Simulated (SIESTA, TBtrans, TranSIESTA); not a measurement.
# Green-function transport: Bi chain with an O atom on top of one atom, part 2 of 3

Aim: the current through Bi chain with an O atom on top of one atom as the bias grows, with the potential solved under bias. The current runs along the third cell vector; the first and last atoms are layers of the leads.

SIESTA 5.4.2, TranSIESTA 5.4.2 and TBtrans 5.4.2; PBE, numerical atomic orbitals (DZP), PseudoDojo norm-conserving files converted to PSML; Green functions with half-infinite leads (the session's first sound run).

So far, transmission at the Fermi level: step 4 (transmission at zero bias) 1.65; step 6 (bias 0.2 V) 1.65; step 8 (bias 0.4 V) 1.64.

## 9. Self-consistent junction under bias, case first run, bias 0.6 V

This step: PBE, numerical atomic orbitals (DZP), PseudoDojo norm-conserving files converted to PSML; open system by non-equilibrium Green functions (TranSIESTA 5.4.2).

The bias moves on to 0.6 V from the last converged density.

Contents of DEV.fdf:

```
SystemLabel DEV
NumberOfAtoms 12
NumberOfSpecies 2
%block ChemicalSpeciesLabel
  1 83 Bi
  2 8 O
%endblock ChemicalSpeciesLabel
LatticeConstant 1.0 Ang
%block LatticeVectors
  9.000000 0.000000 0.000000
  0.000000 9.000000 0.000000
  0.000000 0.000000 31.900000
%endblock LatticeVectors
AtomicCoordinatesFormat Ang
%block AtomicCoordinatesAndAtomicSpecies
  4.500000 4.500000 1.450000 1
  4.500000 4.500000 4.350000 1
  4.500000 4.500000 7.250000 1
  4.500000 4.500000 10.150000 1
  4.500000 4.500000 13.050000 1
  4.500000 4.500000 15.950000 1
  6.332200 4.500000 15.950000 2
  4.500000 4.500000 18.850000 1
  4.500000 4.500000 21.750000 1
  4.500000 4.500000 24.650000 1
  4.500000 4.500000 27.550000 1
  4.500000 4.500000 30.450000 1
%endblock AtomicCoordinatesAndAtomicSpecies
XC.Functional GGA
XC.Authors PBE
PAO.BasisSize DZP
PAO.EnergyShift 0.01 Ry
PAO.SplitNorm 0.15
Mesh.Cutoff 300 Ry
ElectronicTemperature 300 K
Spin non-polarized
MaxSCFIterations 120
SCF.MustConverge true
SCF.DM.Tolerance 0.002
SCF.H.Tolerance 0.03 eV
TS.SCF.DM.Tolerance 0.0001
TS.SCF.H.Tolerance 3.675e-04 Ry
SCF.Mixer.Method Pulay
SCF.Mixer.Weight 0.1
SCF.Mixer.History 4
WriteMullikenPop 1
%block kgrid.MonkhorstPack
  1 0 0 0.0
  0 1 0 0.0
  0 0 5 0.0
%endblock kgrid.MonkhorstPack
%block TS.Elecs
  Left
  Right
%endblock TS.Elecs
%block TS.Elec.Left
  HS ELEC.TSHS
  DM-init bulk
  chemical-potential Left
  semi-inf-direction -A3
  electrode-position 1
  bulk true
  Eta 0.0001 eV
  Out-of-core true
  tbt.Out-of-core false
%endblock TS.Elec.Left
%block TS.Elec.Right
  HS ELEC.TSHS
  DM-init bulk
  chemical-potential Right
  semi-inf-direction +A3
  electrode-position end -1
  bulk true
  Eta 0.0001 eV
  Out-of-core true
  tbt.Out-of-core false
%endblock TS.Elec.Right
%block TS.ChemPots
  Left
  Right
%endblock TS.ChemPots
%block TS.ChemPot.Left
  mu V/2
  contour.eq
    begin
      C-Left
      T-Left
    end
%endblock TS.ChemPot.Left
%block TS.Contour.C-Left
  part circle
  from -50.0 eV + V/2 to -10 kT + V/2
  points 25
  method g-legendre
%endblock TS.Contour.C-Left
%block TS.Contour.T-Left
  part tail
  from prev to inf
  points 10
  method g-fermi
%endblock TS.Contour.T-Left
%block TS.ChemPot.Right
  mu -V/2
  contour.eq
    begin
      C-Right
      T-Right
    end
%endblock TS.ChemPot.Right
%block TS.Contour.C-Right
  part circle
  from -50.0 eV - V/2 to -10 kT - V/2
  points 25
  method g-legendre
%endblock TS.Contour.C-Right
%block TS.Contour.T-Right
  part tail
  from prev to inf
  points 10
  method g-fermi
%endblock TS.Contour.T-Right
TS.Elecs.Neglect.Principal true
TS.Contours.Eq.Pole 2.5 eV
%block TS.Contours.nEq
  neq
%endblock TS.Contours.nEq
%block TS.Contour.nEq.neq
  part line
  from -|V|/2 - 5 kT to |V|/2 + 5 kT
  delta 0.02 eV
  method mid-rule
%endblock TS.Contour.nEq.neq
SaveElectrostaticPotential true
DM.UseSaveDM true
SolutionMethod transiesta
TS.Voltage 0.6 eV
TS.SCF.dQ.Converge false
TS.Contours.nEq.Eta 0.005 eV
```

Command:

```sh
$ OMP_NUM_THREADS=1 mpirun -n 4 siesta DEV.fdf > main.scf0.6.out
```

Elapsed: 14 s, on 4 MPI ranks of Arm Neoverse V1, shared host; peak memory 1.1 GiB.

Electrostatic, mean over the points within 1.5 Å of the atoms' projections. The potential energy less that at 0 V, bias 0.6 V by z:

z (Å), potential energy less that at 0 V, bias 0.6 V (eV) and a bar from the least value:
```
        0      0.300 ##############################
        2      0.289 #############################
        4      0.279 #############################
        6      0.276 #############################
        8      0.288 #############################
       10      0.183 ########################
       12      0.141 ######################
       14      0.167 #######################
       16     -0.013 ##############
       18     -0.183 ######
       20     -0.143 ########
       22     -0.168 ######
       24     -0.298 
       26     -0.280 #
       28     -0.282 #
       30     -0.291
```

The open region is not held to a fixed charge; it ends 0.0044 electron under neutrality, which is small. Over a third of the bias falls in the electrode layers or within 2 Å of them; a longer scattering region was not tried.

## 10. Transmission and current under bias, case first run, bias 0.6 V

This step: PBE, numerical atomic orbitals (DZP), PseudoDojo norm-conserving files converted to PSML; open system by non-equilibrium Green functions (TBtrans 5.4.2).

Contents of TBT.fdf:

```
TS.Voltage 0.6 eV
%block TBT.k
  1 0 0 0.0
  0 1 0 0.0
  0 0 1 0.0
%endblock TBT.k
%block TBT.Contour.line
  from -2.0125 eV to 2.0125 eV
  delta 0.025 eV
  method mid-rule
%endblock TBT.Contour.line
TBT.T.Bulk true
TBT.DOS.Gf true
TBT.T.Eig 3
TBT.Elecs.Eta 0.0001 eV
TBT.DOS.A true
TBT.Current.Orb true
%include DEV.fdf
```

Command:

```sh
$ OMP_NUM_THREADS=1 mpirun -n 4 tbtrans TBT.fdf > main.tbt0.6.out
```

It took 1.5 s on 4 MPI ranks; peak memory 0.2 GiB.

One spin; bias 0.6 V. Table of transmission by energy, zero at the mean Fermi level:

energy (eV), transmission and a bar:
```
   -2.000       0.07 #
   -1.800       0.00 
   -1.600       0.28 #####
   -1.400       0.58 #########
   -1.200       0.78 #############
   -1.000       1.01 #################
   -0.800       1.06 #################
   -0.600       1.16 ###################
   -0.400       1.30 #####################
   -0.200       1.47 ########################
    0.000       1.63 ###########################
    0.200       1.74 ############################
    0.400       1.80 #############################
    0.600       1.83 ##############################
    0.800       1.84 ##############################
    0.825       1.84 ##############################
    1.000       1.83 ##############################
    1.200       1.79 #############################
    1.400       1.64 ###########################
    1.600       0.98 ################
    1.800       0.98 ################
    2.000       0.98 ################
```

The current is 74.8 μA for both spins, so I/V is 1.61 G0. TBtrans prints one spin, half of that.

## 11. Transmission and current under bias, case first run, bias 0.8 V

The self-consistent run for this step, of the same form as before, is left out; it ended after 13 cycles with 0.0053 electron out of balance.

Edit TBT.fdf of step 10 so:

```diff
@@ -1,2 +1,2 @@
-TS.Voltage 0.6 eV
+TS.Voltage 0.8 eV
 %block TBT.k
```

Command:

```sh
$ OMP_NUM_THREADS=1 mpirun -n 4 tbtrans TBT.fdf > main.tbt0.8.out
```

Elapsed: 1.5 s, on 4 MPI ranks; peak memory 0.2 GiB.

One spin; bias 0.8 V. Table of transmission by energy, zero at the mean Fermi level:

energy (eV), transmission and a bar:
```
   -2.000       0.06 
   -1.800       0.06 
   -1.600       0.32 ####
   -1.400       0.60 #########
   -1.200       0.79 ############
   -1.000       1.09 #################
   -0.800       1.08 #################
   -0.600       1.15 ##################
   -0.400       1.28 ####################
   -0.200       1.44 #######################
    0.000       1.61 ##########################
    0.200       1.74 ############################
    0.400       1.81 #############################
    0.600       1.84 ##############################
    0.800       1.85 ##############################
    1.000       1.84 ##############################
    1.200       1.76 ############################
    1.400       0.98 ###############
    1.600       0.98 ###############
    1.800       0.98 ###############
    2.000       0.98 ###############
```

The current is 98.2 μA for both spins, so I/V is 1.58 G0. TBtrans prints one spin, half of that.

## 12. Transmission and current under bias, case first run, bias 1 V

The self-consistent run for this step, of the same form as before, is left out; it ended after 13 cycles with 0.0065 electron out of balance.

Edit TBT.fdf of step 11 so:

```diff
@@ -1,2 +1,2 @@
-TS.Voltage 0.8 eV
+TS.Voltage 1.0 eV
 %block TBT.k
```

Command:

```sh
$ OMP_NUM_THREADS=1 mpirun -n 4 tbtrans TBT.fdf > main.tbt1.out
```

Wall time 1.5 s (4 MPI ranks); peak memory 0.21 GiB.

One spin; bias 1 V. The transmission by energy, zero at the mean Fermi level:

energy (eV), transmission and a bar:
```
   -2.000       0.05 
   -1.900       0.05 
   -1.800       0.11 #
   -1.700       0.22 ###
   -1.600       0.36 #####
   -1.500       0.51 ########
   -1.400       0.63 ##########
   -1.300       0.73 ###########
   -1.200       0.80 ############
   -1.100       0.85 #############
   -1.000       0.89 ##############
   -0.925       1.26 ####################
   -0.900       1.17 ##################
   -0.800       1.11 #################
   -0.700       1.12 ##################
   -0.600       1.14 ##################
   -0.500       1.19 ###################
   -0.400       1.25 ####################
   -0.300       1.32 #####################
   -0.200       1.40 ######################
   -0.100       1.50 ########################
    0.000       1.59 #########################
    0.100       1.67 ###########################
    0.200       1.73 ############################
    0.300       1.78 #############################
    0.400       1.82 #############################
    0.500       1.84 ##############################
    0.600       1.86 ##############################
    0.700       1.87 ##############################
    0.775       1.87 ##############################
    0.800       1.87 ##############################
    0.900       1.86 ##############################
    1.000       1.83 #############################
    1.100       1.78 #############################
    1.200       1.66 ###########################
    1.300       0.98 ###############
    1.400       0.98 ###############
    1.500       0.98 ###############
    1.600       0.98 ###############
    1.700       0.98 ###############
    1.800       0.98 ###############
    1.900       0.98 ###############
    2.000       0.98 ###############
```

The current is 121 μA for both spins, so I/V is 1.56 G0. TBtrans prints one spin, half of that. By hand: Landauer's sum over the window from -0.5 to 0.5 eV: T at five even points is 1.19, 1.36, 1.59, 1.76, 1.84, Simpson's rule gives a mean of 1.56, and I ≈ 77.48 µS × 1.56 × 1 V = 121 μA, with sharp Fermi edges.

## 13. The I-V curve, case first run

This step: PBE, numerical atomic orbitals (DZP), PseudoDojo norm-conserving files converted to PSML; open system by non-equilibrium Green functions (SIESTA post-processed).

The currents of all voltages are gathered, beside the estimate that a fixed zero-bias T(E) would give.

Current through one cell, both spins against bias:

```csv
bias (V),self-consistent (μA),from the zero-bias transmission (μA)
0.000,0,0
0.200,25.4,25.5
0.400,50.5,50.7
0.600,74.8,75.6
0.800,98.2,100.0
1.000,121,124
```

## 14. The open system under bias, case bias reversed, bias -0.2 V

This step: PBE, numerical atomic orbitals (DZP), PseudoDojo norm-conserving files converted to PSML; open system by non-equilibrium Green functions (TranSIESTA 5.4.2).

The bias is reversed, starting again from a zero-bias density: -0.2 V.

Edit DEV.fdf of step 9 so:

```diff
@@ -135,3 +135,3 @@
 SolutionMethod transiesta
-TS.Voltage 0.6 eV
+TS.Voltage -0.2 eV
 TS.SCF.dQ.Converge false
```

Command:

```sh
$ OMP_NUM_THREADS=1 mpirun -n 4 siesta DEV.fdf > reverse.scf-0.2.out
```

The job ended after 14 s (4 MPI ranks; peak memory 1.2 GiB).

Electrostatic, mean over the points within 1.5 Å of the atoms' projections. Potential energy less that at 0 V, bias -0.2 V against z:

```
z (Å)  potential energy less that at 0 V, bias -0.2 V (eV)
    0                                               -0.100
    1                                              -0.0981
    2                                              -0.0962
    3                                              -0.0945
    4                                              -0.0930
    5                                              -0.0921
    6                                              -0.0924
    7                                              -0.0955
    8                                              -0.0974
    9                                              -0.0766
   10                                              -0.0538
   11                                              -0.0383
   12                                              -0.0462
   13                                              -0.0680
   14                                              -0.0553
   15                                              -0.0219
   16                                              0.00144
   17                                               0.0268
   18                                               0.0599
   19                                               0.0693
   20                                               0.0459
   21                                               0.0428
   22                                               0.0601
   23                                               0.0812
   24                                               0.0977
   25                                               0.0950
   26                                               0.0925
   27                                               0.0925
   28                                               0.0936
   29                                               0.0952
   30                                               0.0970
   31                                               0.0988
```

The open region is not held to a fixed charge; it ends 0.0037 electron under neutrality, which is small. Over a third of the bias falls in the electrode layers or within 2 Å of them; a longer scattering region was not tried.

## 15. Transmission and current under bias, case bias reversed, bias -0.2 V

This step: PBE, numerical atomic orbitals (DZP), PseudoDojo norm-conserving files converted to PSML; open system by non-equilibrium Green functions (TBtrans 5.4.2).

Edit TBT.fdf of step 12 so:

```diff
@@ -1,2 +1,2 @@
-TS.Voltage 1.0 eV
+TS.Voltage -0.2 eV
 %block TBT.k
```

Command:

```sh
$ OMP_NUM_THREADS=1 mpirun -n 4 tbtrans TBT.fdf > reverse.tbt-0.2.out
```

The job ended after 1.5 s (4 MPI ranks; peak memory 0.21 GiB).

One spin; bias -0.2 V. Table of transmission by energy, zero at the mean Fermi level:

energy (eV), transmission and a bar:
```
   -2.000       0.09 #
   -1.900       0.03 
   -1.800       0.00 
   -1.700       0.03 
   -1.600       0.13 ##
   -1.500       0.39 ######
   -1.400       0.57 #########
   -1.300       0.81 #############
   -1.200       0.89 ###############
   -1.100       0.93 ###############
   -1.000       0.97 ################
   -0.900       1.01 #################
   -0.800       1.05 #################
   -0.700       1.10 ##################
   -0.600       1.16 ###################
   -0.500       1.24 ####################
   -0.400       1.32 ######################
   -0.300       1.42 #######################
   -0.200       1.50 #########################
   -0.100       1.58 ##########################
    0.000       1.65 ###########################
    0.100       1.70 ############################
    0.200       1.73 #############################
    0.300       1.76 #############################
    0.400       1.78 #############################
    0.500       1.80 ##############################
    0.600       1.81 ##############################
    0.700       1.81 ##############################
    0.800       1.82 ##############################
    0.900       1.82 ##############################
    0.975       1.82 ##############################
    1.000       1.82 ##############################
    1.100       1.82 ##############################
    1.200       1.81 ##############################
    1.300       1.80 ##############################
    1.400       1.79 #############################
    1.500       1.75 #############################
    1.600       1.67 ###########################
    1.700       0.98 ################
    1.800       0.98 ################
    1.900       0.98 ################
    2.000       0.98 ################
```

The current is -25.4 μA for both spins, so I/V is 1.64 G0. TBtrans prints one spin, half of that. By hand: Landauer's sum over the window from -0.1 to 0.1 eV: T at five even points is 1.58, 1.62, 1.65, 1.67, 1.70, Simpson's rule gives a mean of 1.64, and I ≈ 77.48 µS × 1.64 × -0.2 V = -25.5 μA, with sharp Fermi edges.

## 16. Transmission and current under bias, case bias reversed, bias -0.4 V

The self-consistent run for this step, of the same form as before, is left out; it ended after 11 cycles with 0.0042 electron out of balance.

Edit TBT.fdf of step 15 so:

```diff
@@ -1,2 +1,2 @@
-TS.Voltage -0.2 eV
+TS.Voltage -0.4 eV
 %block TBT.k
```

Command:

```sh
$ OMP_NUM_THREADS=1 mpirun -n 4 tbtrans TBT.fdf > reverse.tbt-0.4.out
```

Elapsed: 1.5 s, on 4 MPI ranks; peak memory 0.22 GiB.

One spin; bias -0.4 V. Table of transmission by energy, zero at the mean Fermi level:

energy (eV), transmission and a bar:
```
   -2.000       0.08 #
   -1.900       0.02 
   -1.800       0.00 
   -1.700       0.03 #
   -1.600       0.23 ####
   -1.500       0.42 #######
   -1.400       0.57 #########
   -1.300       0.69 ###########
   -1.200       0.91 ###############
   -1.100       0.95 ################
   -1.000       0.98 ################
   -0.900       1.02 #################
   -0.800       1.06 #################
   -0.700       1.10 ##################
   -0.600       1.16 ###################
   -0.500       1.23 ####################
   -0.400       1.31 ######################
   -0.300       1.40 #######################
   -0.200       1.49 ########################
   -0.100       1.57 ##########################
    0.000       1.64 ###########################
    0.100       1.69 ############################
    0.200       1.74 #############################
    0.300       1.77 #############################
    0.400       1.79 #############################
    0.500       1.80 ##############################
    0.600       1.81 ##############################
    0.700       1.82 ##############################
    0.800       1.83 ##############################
    0.900       1.83 ##############################
    1.000       1.83 ##############################
    1.100       1.82 ##############################
    1.200       1.81 ##############################
    1.300       1.79 #############################
    1.400       1.75 #############################
    1.500       1.66 ###########################
    1.600       0.98 ################
    1.700       0.98 ################
    1.800       0.98 ################
    1.900       0.98 ################
    2.000       0.98 ################
```

The current is -50.5 μA for both spins, so I/V is 1.63 G0. TBtrans prints one spin, half of that.

## 17. Self-consistent junction under bias, case bias reversed, bias -0.6 V

This step: PBE, numerical atomic orbitals (DZP), PseudoDojo norm-conserving files converted to PSML; open system by non-equilibrium Green functions (TranSIESTA 5.4.2).

The bias moves on to -0.6 V from the last converged density.

Edit DEV.fdf of step 14 so:

```diff
@@ -135,3 +135,3 @@
 SolutionMethod transiesta
-TS.Voltage -0.2 eV
+TS.Voltage -0.6 eV
 TS.SCF.dQ.Converge false
```

Command:

```sh
$ OMP_NUM_THREADS=1 mpirun -n 4 siesta DEV.fdf > reverse.scf-0.6.out
```

Wall time 14 s (4 MPI ranks); peak memory 1.1 GiB.

[end of part 2 of 3]

[Logs are printed without paths, hosts, clocks, repeated set-up lines and the standing remarks that a program may print on its own settings, such as how far it seeks lower states.]

[Hosts, paths, dates, database ids (printed as entryN), source tags and the programs' standing remarks are cut or masked in the printed files.]
